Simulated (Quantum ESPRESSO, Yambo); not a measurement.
A series of runs on GaN (honeycomb monolayer).

The cell holds 2 atoms: 1 Ga and 1 N. Cell: a = 3.214 Å, b = 3.214 Å, c = 14.000 Å, α = 90.0°, β = 90.0°, γ = 120.0°. It derives from  ([{'formula': 'GaN', 'spacegroup': 194, 'source': 'prototype of the bulk crystal'}, {'formula': 'GaN', 'spacegroup': 186, 'source': 'prototype of the bulk crystal'}, {'formula': 'GaN', 'spacegroup': 216, 'source': 'prototype of the bulk crystal'}]). Vacuum lies along c.

```xyz
2
Lattice="3.2137 0.0000 0.0000 -1.6069 2.7832 0.0000 0.0000 0.0000 14.0000" Properties=species:S:1:pos:R:3
Ga    0.0000    1.8555    7.0006
N     1.6069    0.9277    6.9994
```

The structure was relaxed with PBE. The runs that relaxed it are not among those shown.

G0W0 on PBE (9×9×1 mesh, Godby-Needs plasmon pole) with the screening cutoff raised and the other setting held. Program: Yambo 5.3.0.

| run | 1000 × cutoff^(−3/2) (eV^(−3/2)) | G0W0 gap (eV) |
| --- | --- | --- |
| 74 bands, screening to 170.1 eV | 0.4508 | 4.113 |
| 74 bands, screening to 108.8 eV | 0.8812 | 4.103 |
| 74 bands, screening to 54.4 eV | 2.492 | 4.006 |
| 74 bands, screening to 34 eV | 5.044 | 3.970 |

Question: Fit the values against 1000 × cutoff^(−3/2) by a straight line and predict the withheld run, 74 bands, screening to 136.1 eV (1000 × cutoff^(−3/2) = 0.6298). How good is the prediction?

Least squares: the means are x = 2.217 and y = 4.048 eV; Σ(x − x̄)(y − ȳ) = -0.4224 and Σ(x − x̄)² = 12.97, so the slope is -0.03256.

G0W0: 4.120 −0.0326 x eV, with an r.m.s. residual of 0.019 eV. It predicts 4.100 eV; the run gave 4.109 eV, a miss of +0.009 eV, 6 % of the range of the series. The prediction is good.

An intercept here is a limit in this one setting alone. Bands and cutoff are coupled, so one setting never gives the basis limit.

Limits: not at the basis limit; no spin-orbit coupling.

Wall times in the study that this comes from, which may hold more runs than are used here (PBE, GaN, 2 atoms, cutoff 104 Ry), on shared hosts:

| program | run | k-mesh | bands | hardware | wall time |
| --- | --- | --- | --- | --- | --- |
| Quantum ESPRESSO's pw.x | SCF | 12×12×1 | – | 8 MPI ranks of Arm Neoverse V1 | 20 s |
| Quantum ESPRESSO's pw.x | states at fixed density | 9×9×1 | 255 | 8 MPI ranks of Arm Neoverse V1 | 69 s |

Each time is that of one step. Some steps read the files of earlier runs, which need not all be listed here.

[Paths, hosts, dates, memory and timing lines, banners, echoed tables and standing remarks are left out of the program output.]

[Logs are printed without paths, hosts, clocks, repeated set-up lines and the standing remarks that a program may print on its own settings, such as how far it seeks lower states.]

[Runs of the session that timed out or met a known fault of the program may be left out.]

[Hosts, paths, dates, database ids (printed as entryN), source tags and the programs' standing remarks are cut or masked in the printed files.]

[This study's Quantum ESPRESSO runs used version 7.5.]
